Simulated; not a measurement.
# Rb on Ir(100): change of the work function, part 2 of 5

How does one ordered layer of Rb (bridge site) change the work function of Ir(100), and what dipole does each adsorbate carry?

Plane-wave DFT, PBEsol, built-in PAW (the session's first sound run).

So far, work function, upper face (eV): step 2 (the clean slab) 5.67.

## Step 3: The covered slab

System of this step: Rb/Ir(100). The cell holds 17 atoms: 16 Ir and 1 Rb. Cell: a = 5.431 Å, b = 5.431 Å, c = 27.199 Å, α = 90.0°, β = 90.0°, γ = 90.0°. Vacuum lies along c.

The clean slab as it ended is repeated in the plane and the adsorbate is set on one face; the cell's size fixes the coverage, and the k-mesh shrinks with it to keep the sampling density about even. Adsorbate and upper layers relax, since the dipole depends on the height.

Input file input.yaml:

```yaml
crystal:
  lattice:
    - [5.4305800796, 0.0, 0.0]
    - [0.0, 5.4305800796, 0.0]
    - [0.0, 0.0, 27.1992650582]
  atoms:
    - { symbol: Ir, position: [0.25, 0.25, 0.3308912936] }
    - { symbol: Ir, position: [0.0, 0.0, 0.4014814362] }
    - { symbol: Ir, position: [0.25, 0.25, 0.4722530188] }
    - { symbol: Ir, position: [0.0, 0.0, 0.5389940175] }
    - { symbol: Ir, position: [0.25, 0.75, 0.3308912936] }
    - { symbol: Ir, position: [0.0, 0.5, 0.4014814362] }
    - { symbol: Ir, position: [0.25, 0.75, 0.4722530188] }
    - { symbol: Ir, position: [0.0, 0.5, 0.5389940175] }
    - { symbol: Ir, position: [0.75, 0.25, 0.3308912936] }
    - { symbol: Ir, position: [0.5, 0.0, 0.4014814362] }
    - { symbol: Ir, position: [0.75, 0.25, 0.4722530188] }
    - { symbol: Ir, position: [0.5, 0.0, 0.5389940175] }
    - { symbol: Ir, position: [0.75, 0.75, 0.3308912936] }
    - { symbol: Ir, position: [0.5, 0.5, 0.4014814362] }
    - { symbol: Ir, position: [0.75, 0.75, 0.4722530188] }
    - { symbol: Ir, position: [0.5, 0.5, 0.5389940175] }
    - { symbol: Rb, position: [0.25, 0.0, 0.6691087064] }
kpoints:
  mp_grid: { grid: [6, 6, 1] }
hamiltonian:
  xc: pbesol
scf:
  occupations: { method: fermi_dirac, width: 0.1 }
  convergence: { dr2_threshold: 1.0e-08 }
efield:
  axis: 3
  dipole_correction: true
  ramp_position: 0.97
  ramp_width: 0.06
relax:
  f_tol: 0.02
  max_steps: 60
  constraints: [{ sites: [0, 1, 4, 5, 8, 9, 12, 13] }]
output:
  bader: true
  dos: { projected: true, e_range: [-8, 4] }
  write_potential: true
  write_density: true
  volumetric_format: npy
  elf: true
```

Started as:

```bash
dft run input.yaml --threads 4 --pin off --max-ram 6144MiB --backend cpu --events-out ev --progress --plain --runs-dir out
```

Numbers of over 12 decimals in the logs are rounded to 6 here.

The log of the run:

```text
[...]
Crystal: 17 atoms, lattice volume = 802.139 Å³
Basis set: ecut = 420 eV, 15599 PW (Γ), exchange–correlation on 80×80×384 points (8 copies of the dense FFT grid, shifted against one another)
Bands: 169, of which v1, the nominal top of the filled ones, is band 141 counted from 1 (140 counted from 0)
Symmetry: 4 space group operations
[...]
k-points: 16 of 36
[...]
SCF iter   1: F=—  HF=-191990.900430 eV  |F-HF|=—  |Δ(HF+E_count)|=         —  Δρ=9.29e-3  dr2=1.22e1  ethr=1.77e-3  p=0.681 e·Å  D=1.54e-1 V/Å  ΔV_dip=-4.18 eV  dr2_dipole=4.14e0  V_vac-E_F(+/−)=1.10/5.27 eV  ⟨swp⟩=8.4  Hψ=12374  notcnv=0  defer=13
[...]
SCF iter  13: F=-191990.517999 eV  HF=-191990.517999 eV  |F-HF|=4.37e-10  |Δ(HF+E_count)|=   1.19e-8  Δρ=2.87e-7  dr2=3.45e-9  ethr=3.56e-12  p=0.610 e·Å  D=1.38e-1 V/Å  ΔV_dip=-3.74 eV  dr2_dipole=3.20e-10  V_vac-E_F(+/−)=1.93/5.67 eV  ⟨swp⟩=9.8  Hψ=17116  notcnv=0
SCF 1 converged in 13 iterations: F = -191990.517999 eV  dr2 = 3.45e-9
[...]
relax step   1: F+E_penalty+E_count = -191990.51799912 eV  Δ(F+E_penalty+E_count) = +0.000e0 eV  max|allowed force component| = 8.803e-1 eV/Å  Δτ_max = 0.0000 Å  (13 SCF iters, accepted)
[...]
SCF iter  10: F=-191990.647836 eV  HF=-191990.647836 eV  |F-HF|=9.34e-9  |Δ(HF+E_count)|=   6.96e-9  Δρ=5.27e-7  dr2=5.71e-9  ethr=3.56e-12  p=0.631 e·Å  D=1.42e-1 V/Å  ΔV_dip=-3.87 eV  dr2_dipole=5.47e-10  V_vac-E_F(+/−)=1.81/5.68 eV  ⟨swp⟩=17.7  Hψ=21041  notcnv=0
SCF 2 converged in 10 iterations: F = -191990.647836 eV  dr2 = 5.71e-9
[...]
relax step   2: F+E_penalty+E_count = -191990.64783578 eV  Δ(F+E_penalty+E_count) = -1.298e-1 eV  max|allowed force component| = 8.462e-1 eV/Å  Δτ_max = 0.1372 Å  (10 SCF iters, accepted)
SCF iter   1: F=—  HF=-191990.814930 eV  |F-HF|=—  |Δ(HF+E_count)|=         —  Δρ=2.05e-3  dr2=2.32e-1  ethr=1.23e-3  p=0.631 e·Å  D=1.42e-1 V/Å  ΔV_dip=-3.87 eV  dr2_dipole=1.68e-2  V_vac-E_F(+/−)=1.82/5.69 eV  ⟨swp⟩=5.7  Hψ=5540  notcnv=0  defer=33
[...]
SCF iter  11: F=-191990.806591 eV  HF=-191990.806591 eV  |F-HF|=7.57e-10  |Δ(HF+E_count)|=   1.42e-8  Δρ=3.03e-7  dr2=2.40e-9  ethr=3.56e-12  p=0.663 e·Å  D=1.50e-1 V/Å  ΔV_dip=-4.07 eV  dr2_dipole=4.99e-11  V_vac-E_F(+/−)=1.61/5.68 eV  ⟨swp⟩=16.9  Hψ=20387  notcnv=0
SCF 3 converged in 11 iterations: F = -191990.806591 eV  dr2 = 2.40e-9
relax step   3: F+E_penalty+E_count = -191990.80659053 eV  Δ(F+E_penalty+E_count) = -1.588e-1 eV  max|allowed force component| = 6.707e-1 eV/Å  Δτ_max = 0.1982 Å  (11 SCF iters, accepted)
[...]
relax step   4: F+E_penalty+E_count = -191990.91036648 eV  Δ(F+E_penalty+E_count) = -1.038e-1 eV  max|allowed force component| = 3.386e-1 eV/Å  Δτ_max = 0.1986 Å  (10 SCF iters, accepted)
[...]
relax step   5: F+E_penalty+E_count = -191990.93448876 eV  Δ(F+E_penalty+E_count) = -2.412e-2 eV  max|allowed force component| = 1.538e-1 eV/Å  Δτ_max = 0.1002 Å  (9 SCF iters, accepted)
[...]
relax step   6: F+E_penalty+E_count = -191990.93768735 eV  Δ(F+E_penalty+E_count) = -3.199e-3 eV  max|allowed force component| = 7.111e-2 eV/Å  Δτ_max = 0.0661 Å  (8 SCF iters, accepted)
SCF iter   1: F=—  HF=-191990.938744 eV  |F-HF|=—  |Δ(HF+E_count)|=         —  Δρ=3.47e-4  dr2=7.44e-3  ethr=1.69e-5  p=0.701 e·Å  D=1.58e-1 V/Å  ΔV_dip=-4.30 eV  dr2_dipole=2.11e-3  V_vac-E_F(+/−)=1.38/5.68 eV  ⟨swp⟩=2.1  Hψ=4165  notcnv=0  defer=43
[...]
SCF iter   7: F=-191990.938610 eV  HF=-191990.938610 eV  |F-HF|=5.82e-9  |Δ(HF+E_count)|=   1.09e-7  Δρ=6.06e-7  dr2=6.16e-9  ethr=3.56e-12  p=0.702 e·Å  D=1.58e-1 V/Å  ΔV_dip=-4.31 eV  dr2_dipole=1.57e-10  V_vac-E_F(+/−)=1.38/5.68 eV  ⟨swp⟩=14.1  Hψ=23255  notcnv=0
SCF 7 converged in 7 iterations: F = -191990.938610 eV  dr2 = 6.16e-9
relax step   7: F+E_penalty+E_count = -191990.93861015 eV  Δ(F+E_penalty+E_count) = -9.228e-4 eV  max|allowed force component| = 3.374e-3 eV/Å  Δτ_max = 0.0178 Å  (7 SCF iters, accepted)
NSCF: frozen V_eff on 16 k-points
[...]
SCF converged after 7 iterations
Free energy (F): -191990.938610 eV
[...]
Internal energy: -191990.195832 eV  (E = F + TS)
E sigma→0 (E₀):  -191990.567221 eV
Entropy (-TS):   -0.742778 eV (-43.693 meV/atom)
Fermi energy:    5.156781 eV
Dipole field:    D = 0.158326 V/Å  (p = 0.701842 e·Å, saw-weighted, corrected)
Work function:   Φ+ = 1.3775 eV   Φ− = 5.6839 eV
[...]
--- Forces (eV/Å), atoms counted from 1 ---
  atom   1  Ir     0.00000000     0.00126538     1.10911485
  atom   2  Ir     0.03080845     0.00000000    -1.06220900
  atom   3  Ir     0.00000000    -0.00017006     0.00217074
  atom   4  Ir    -0.00125123     0.00000000     0.00001090
  atom   5  Ir     0.00000000    -0.00126538     1.10911485
  atom   6  Ir     0.02199678     0.00000000    -1.16828721
  atom   7  Ir     0.00000000     0.00017006     0.00217074
  atom   8  Ir    -0.00306888     0.00000000     0.00337438
  atom   9  Ir     0.00000000    -0.01921841     1.11978651
  atom  10  Ir    -0.03080845     0.00000000    -1.06220900
  atom  11  Ir     0.00000000    -0.00169155    -0.00286475
  atom  12  Ir     0.00125123     0.00000000     0.00001090
  atom  13  Ir     0.00000000     0.01921841     1.11978651
  atom  14  Ir    -0.02199678     0.00000000    -1.16828721
  atom  15  Ir     0.00000000     0.00169155    -0.00286475
  atom  16  Ir     0.00306888     0.00000000     0.00337438
  atom  17  Rb     0.00000000     0.00000000    -0.00226087
  max |Σ_I F_I| component: 6.81e-5 eV/Å
--- Band table (eV; the first three rows and the last of 16) ---
  k-point 0: bands = [... 137 lower, 5.2590, 5.6399, 5.6705, 5.7059, 5.9504, 5.9809, 5.9845, 6.0015, ... 24 higher]
  k-point 1: bands = [... 137 lower, 5.4234, 5.4782, 5.5318, 5.5450, 5.5644, 5.6481, 5.6910, 5.7069, ... 24 higher]
  k-point 2: bands = [... 137 lower, 4.9618, 4.9707, 5.1697, 5.3557, 5.3876, 5.3915, 5.6108, 5.6203, ... 24 higher]
  k-point 15: bands = [... 137 lower, 3.9572, 3.9582, 3.9616, 4.8207, 4.8296, 4.8396, 4.8510, 4.8515, ... 24 higher]
--- Relaxed structure (7 steps of the walk, 7 accepted, 0 SCFs on fresh bases) ---
  F+E_penalty+E_count = -191990.93861015 eV   max|allowed force component| = 3.374e-3 eV/Å
  atoms:
    - { symbol: Ir, position: [0.25, 0.25, 0.330891] }
    - { symbol: Ir, position: [0.0, 0.0, 0.4014814362] }
    - { symbol: Ir, position: [0.25, 0.251171, 0.472718] }
    - { symbol: Ir, position: [-0.00230139, 0.0, 0.538682] }
    - { symbol: Ir, position: [0.25, 0.750000, 0.330891] }
    - { symbol: Ir, position: [0.0, 0.5, 0.4014814362] }
    - { symbol: Ir, position: [0.25, 0.748829, 0.472718] }
    - { symbol: Ir, position: [3.851644075916754e-5, 0.5, 0.540103] }
    - { symbol: Ir, position: [0.750000, 0.25, 0.330891] }
    - { symbol: Ir, position: [0.5, 0.0, 0.4014814362] }
    - { symbol: Ir, position: [0.750000, 0.252018, 0.472224] }
    - { symbol: Ir, position: [0.502301, 0.0, 0.538682] }
    - { symbol: Ir, position: [0.750000, 0.750000, 0.330891] }
    - { symbol: Ir, position: [0.5, 0.5, 0.4014814362] }
    - { symbol: Ir, position: [0.750000, 0.747982, 0.472224] }
    - { symbol: Ir, position: [0.499961, 0.5, 0.540103] }
    - { symbol: Rb, position: [0.25, 0.0, 0.644016] }
--- Bader charges: 17 sites ---
  site symbol  charge [e]  shift [e]
     0     Ir     -0.0609     0.0000
     1     Ir      0.0488     0.0000
     2     Ir      0.0610     0.0001
     3     Ir     -0.2321     0.0001
     4     Ir     -0.0608     0.0000
     5     Ir      0.0485     0.0000
     6     Ir      0.0610     0.0001
     7     Ir     -0.2071     0.0001
     8     Ir     -0.0593     0.0000
     9     Ir      0.0488     0.0000
    10     Ir      0.0603     0.0001
    11     Ir     -0.2321     0.0001
    12     Ir     -0.0593     0.0000
    13     Ir      0.0485     0.0000
    14     Ir      0.0603     0.0001
    15     Ir     -0.2071     0.0001
    16     Rb      0.6815     0.0000
  estimated error of the sums over rays = 5.8e-4 e
```

Elapsed: 6.5 min, on 4 threads of Intel Xeon Platinum 8223CL at 3.00GHz (Skylake/Cascade Lake), shared host; peak memory 3.9 GiB; 25 min of CPU time.

Step by step:

```
step  energy less that of the first step (eV)  largest force component (eV/Å)
   1                                   0.0000                          0.8803
   2                                  -0.1298                          0.8462
   3                                  -0.2886                          0.6707
   4                                  -0.3924                          0.3386
   5                                  -0.4165                          0.1538
   6                                  -0.4197                          0.0711
   7                                  -0.4206                          0.0034
```

Forces are held to the 4 operations that the run works with; a distortion that breaks them can't arise in this run.

The atoms that moved most (Å):

```
atom      dx      dy      dz  length
Rb17   0.000   0.000  -0.683   0.683
 Ir8   0.000   0.000   0.030   0.030
Ir16   0.000   0.000   0.030   0.030
Ir12   0.012   0.000  -0.008   0.015
 Ir4  -0.012   0.000  -0.008   0.015
 Ir3   0.000   0.006   0.013   0.014
 Ir7   0.000  -0.006   0.013   0.014
Ir11   0.000   0.011  -0.001   0.011
```

Numbers from this step:

```yaml
energy_at_zero_smearing: -191990.5672 eV
work_function_upper_face: 1.378 eV
work_function_lower_face: 5.684 eV
dipole_along_the_normal: 0.7018 e·Å
step_between_the_vacuum_levels: -4.306 eV
```

Running mean over 1.92 Å of the planar mean; the ramp of the sawtooth is left out. Table of electron's electrostatic potential energy less the Fermi level by z:

z (Å), electron's electrostatic potential energy less the Fermi level (eV) and a bar from the least value:
```
      3.5        5.7 ##############################
      4.0        5.7 ##############################
      4.5        5.7 ##############################
      5.0        5.7 ##############################
      5.5        5.7 ##############################
      6.0        5.6 ##############################
      6.5        5.5 ##############################
      7.0        4.9 #############################
      7.5        2.4 #########################
      8.0       -3.4 ################
      8.5       -9.4 #######
      9.0      -12.2 ###
      9.5      -12.9 ##
     10.0      -13.1 ##
     10.5      -13.2 ##
     11.0      -13.3 ##
     11.5      -13.3 ##
     12.0      -13.4 ##
     12.5      -13.5 #
     13.0      -13.8 #
     13.5      -14.4 
     14.0      -14.2 
     14.5      -13.1 ##
     15.0      -11.0 #####
     15.5       -6.1 ############
     16.0       -0.7 ####################
     16.5        0.7 #######################
     17.0       -0.9 ####################
     17.5       -2.0 ###################
     18.0       -2.0 ##################
     18.5       -0.8 ####################
     19.0        0.6 ######################
     19.5        1.1 #######################
     20.0        1.3 #######################
     20.5        1.3 #######################
     21.0        1.3 ########################
     21.5        1.4 ########################
     22.0        1.4 ########################
     22.5        1.4 ########################
     23.0        1.4 ########################
     23.5        1.4 ########################
     24.0        1.4 ########################
```

The density of states has structure finer than the step of the table below, so its rows give means over 0.25 eV, whole bins alone (the curve runs from -8 to 1.98 eV). Peaks (eV: height): -5.350: 46.4, -3.550: 35.8, -3.460: 49.8, -3.100: 44.9, -2.020: 53.4, -1.950: 62.2, 0.930: 35.3.

Table of density of states by energy, zero at the Fermi level; means over each step:

```
energy (eV)  density of states (states/eV a cell)
      -7.75                                  4.63
      -7.50                                  8.94
      -7.25                                  11.0
      -7.00                                  11.1
      -6.75                                  16.8
      -6.50                                  16.1
      -6.25                                  18.3
      -6.00                                  18.0
      -5.75                                  14.0
      -5.50                                  15.7
      -5.25                                  14.6
      -5.00                                  17.0
      -4.75                                  13.3
      -4.50                                  20.7
      -4.25                                  18.5
      -4.00                                  15.2
      -3.75                                  17.7
      -3.50                                  33.1
      -3.25                                  22.1
      -3.00                                  17.8
      -2.75                                  19.6
      -2.50                                  14.9
      -2.25                                  22.5
      -2.00                                  33.9
      -1.75                                  18.5
      -1.50                                  18.9
      -1.25                                  22.2
      -1.00                                  23.0
      -0.75                                  21.3
      -0.50                                  19.5
      -0.25                                  21.6
       0.00                                  23.9
       0.25                                  19.2
       0.50                                  17.6
       0.75                                  19.5
       1.00                                  26.4
       1.25                                  14.2
       1.50                                  11.9
       1.75                                  9.97
```

Projected DOS per atom over height of the atomic layer and energy from the Fermi level. Layers: Ir4 Ir4 Ir4 Ir4 Rb from below.

Ten even steps from '_' (0.00 states/eV) to '@' (2.14 states/eV), each cell a mean:
```
::......::
--------::
++**##++::
++======::
%%++==##__
##==--**__
##====%%..
**====##__
@@====##__
##==--%%__
++::::##__
########__
++**##**__
==++++==__
==++====__
====----__
--++++==__
==**++--__
::++##--__
..++##::__
..====..__
__....____
```
Columns: height of the atomic layer (Å) from 9 to 17.5 (not evenly spaced); rows upwards: energy from the Fermi level (eV) from -7.96 to 1.95.

Electrostatic potential energy in the ca plane at fractional y = 0.000, with atoms of Ir and Rb within 0.2 Å of it. With pseudopotentials it is smooth inside the atoms' cores, unlike the true potential.

Values in eV, 8 rows by 16 columns, each cell a mean:
```
  8   5 -36 -38   5   1 -48 -22   8   7   7   7   8   8   8   8
  6   4  -1  -2   4   4  -4   3   9   8   7   7   8   8   8   8
  6   4  -9  -9   4   4 -14  -2   9   8   7   7   8   8   8   8
  8   5 -44 -46   5   0 -57 -28   7   6   6   7   7   8   8   8
  8   5 -36 -38   5   1 -47 -21   4 -14   0   6   7   8   8   8
  6   4  -1  -2   4   4  -3   3  -5 -64 -20   6   7   8   8   8
  6   4  -9  -9   4   4 -12  -1  -2 -55 -14   6   7   8   8   8
  8   5 -44 -46   5   0 -56 -27   5  -3   3   7   7   8   8   8
```
Columns run along c (16.0 Å, from fractional 0.30 to 0.89 of the cell; values clipped at the 3rd and 97th percentile), rows up along a (5.4 Å). Atoms in or near the plane, at fractional coordinates: Ir at (0.40, 0.00), Ir at (0.54, 0.00), Ir at (0.40, 0.50), Ir at (0.54, 0.50), Rb at (0.64, 0.25).

Valence density in the ca plane at fractional y = 0.000, with atoms of Ir and Rb within 0.2 Å of it. It is the smooth field of the valence electrons, not physical close to the nuclei.

Ten steps, logarithmic in the rise over the least value, from '0' (0.0 e/Å³) to '9' (9.0 e/Å³), each cell a mean:
```
11223479996322247999742100000000000000000000
12233357764333335787531000000000000000000000
23333334443333333444321000000000000000000000
23333333333333333343321000000000000000000000
22333345654333334565421000000000000000000000
12223468985322336898631100000000000000000000
11223489997322247999742111110000000000000000
11223479996322246999742123332100000000000000
12233357764333335777532246654200000000000000
23333334443333333444322356665310000000000000
23333333333333333333322466566310000000000000
22333345654333334565422356665310000000000000
12223468985322336898632234543100000000000000
11223489997322247999742112221000000000000000
```
Columns run along c (16.0 Å, from fractional 0.30 to 0.89 of the cell), rows up along a (5.4 Å). Atoms in or near the plane, at fractional coordinates: Ir at (0.40, 0.00), Ir at (0.54, 0.00), Ir at (0.40, 0.50), Ir at (0.54, 0.50), Rb at (0.64, 0.25).

ELF in the ca plane at fractional y = 0.000, with atoms of Ir and Rb within 0.2 Å of it. It is the smooth field of the valence electrons, not physical close to the nuclei.

Ten even steps from '0' (0.00) to '9' (0.87), each cell a mean:
```
22222367675321235767643200110000000000000000
33333335653332233566433210000000000000000000
44433333333333333234333210000000000000000000
44433333333333333334443211000000000000000000
34333324433333333344333210000000000000000000
22223357764322234777533200000000000000000000
22222376475321236746743101332100000000000000
22222367675321235767642137987410000000000000
33333335653332333565431389999731000000000000
44433333333333333233431597379851000000000000
44433333333333333334431695059851000000000000
34333324432333333344331499799841000000000000
22223357764322234677532169998620000000000000
22222376475321236746743114664210000000000000
```
Columns run along c (16.0 Å, from fractional 0.30 to 0.89 of the cell), rows up along a (5.4 Å). Atoms in or near the plane, at fractional coordinates: Ir at (0.40, 0.00), Ir at (0.54, 0.00), Ir at (0.40, 0.50), Ir at (0.54, 0.50), Rb at (0.64, 0.25).

The relaxation took 7 steps and lowered the energy by 0.42 eV; the largest force on the free atoms ends at 0.0034 eV/Å.

By hand: a sheet of dipoles makes a step −p/(ε₀A) in the electron's potential. With e/ε₀ = 180.95 V·Å, p = 0.7018 e·Å and A = 29.49 Å², that is −180.95 × (0.7018) / 29.49 = -4.306 eV, and the two vacuum levels of the run differ by -4.306 eV.

The covered face has 1.38 eV, -4.29 eV against the clean one; the bare back face has moved by +0.00 eV, a measure of how thin the slab is.

## Step 4: Work function against coverage

This step: plane-wave DFT, PBEsol, built-in PAW; work function against coverage.

The runs are now put side by side.

Numbers from this step:

```yaml
work_function_of_the_clean_face: 5.665 eV
largest_change_of_the_work_function: -4.288 eV
```

The work function of the covered face by coverage:

```
coverage (adsorbates/nm²)  work function of the covered face (eV)
                     0.00                                    5.67
                     3.39                                    1.38
```

The dipole per adsorbate comes from the change of the cell's dipole. Coverage, by row:

```
coverage (1/nm²)  coverage (ML)  work function (eV)  change (eV)  dipole per adsorbate, positive end outwards (debye)  mean height of the added atoms over the highest substrate atom (Å)
           3.391           0.25               1.378       -4.288                                                3.358                                                               2.826
```

(Part 2 of 5 ends here.)

[Logs are printed without paths, hosts, clocks, repeated set-up lines and the standing remarks that a program may print on its own settings, such as how far it seeks lower states.]

[Hosts, paths, dates, database ids (printed as entryN), source tags and the programs' standing remarks are cut or masked in the printed files.]

[Maps of the electrostatic potential energy from the program leave out the sawtooth potential of an applied field or a dipole correction, so their vacuum need not be flat; planar profiles and work functions include it.]

[The density of states shown here was stored with 400 of the rows of the run's finer table, so its peaks can read low, often by over a quarter, or be missed, and its means over a window can be off by a tenth or more.]
